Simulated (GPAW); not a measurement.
# Calculated records

```xyz
16
Lattice="0.000 5.704 5.704 5.704 0.000 5.704 5.704 5.704 0.000" Properties=species:S:1:pos:R:3 pbc="T T T" subject="Core-hole calculation of the As K edge in zinc-blende (GaAs)₁₋ₓ(InAs)ₓ at x = 0.125" method="X-ray absorption from dipole matrix elements to empty bands, plane-wave PAW PBE (and 2 further levels or steps)" program="GPAW 26.7.0" settings_of_one_run="absorber element As, edge K, core hole XCH, cutoff 400 eV, 3×3×3 k-mesh, smearing width 0.1 eV, charge keyword -1 e, hole distance 8.066 Å, k mesh spectrum 4×4×4, empty bands 190, core width tabulated 2.14 eV" cost="6 runs, 19 min in all on 4 MPI ranks of Arm Neoverse V1, shared host (the runs of this entry)" absorber_and_edge="As K, atom 2 of the ground-state input (counted from 1)" surroundings="4 Ga at 2.47 Å (tetrahedral)" highest_intensity_below_24_ev="3.2 eV above the zero, height 1.49"
Ga    5.709    0.014    5.710
As    1.433    1.433    1.433
Ga    2.861    8.558    5.709
As    4.228    4.341    1.377
Ga    8.550   11.395    8.552
As    4.215    1.365    4.332
In    5.694    2.848    2.857
As    7.181    4.323    4.335
Ga    0.008    2.859    2.863
As    1.430    4.287    4.288
Ga    8.548    5.710    8.554
As    4.276    7.133    4.274
Ga    2.859    2.858    5.707
As    4.287    4.279    7.131
Ga    5.701    5.709    5.697
As    7.178    7.084    7.072
```

[Logs are printed without paths, hosts, clocks, repeated set-up lines and the standing remarks that a program may print on its own settings, such as how far it seeks lower states.]

[Hosts, paths, dates, database ids (printed as entryN), source tags and the programs' standing remarks are cut or masked in the printed files.]

[Lists of maxima count a maximum above −3 eV only where it reaches 4 % of the highest in the window and stands out from its surroundings by 2 % of it (1.5 % where it reaches 55 %); shoulders and weaker maxima are passed over, and of the rest the first, up to two pre-edge ones and the few strongest are named.]
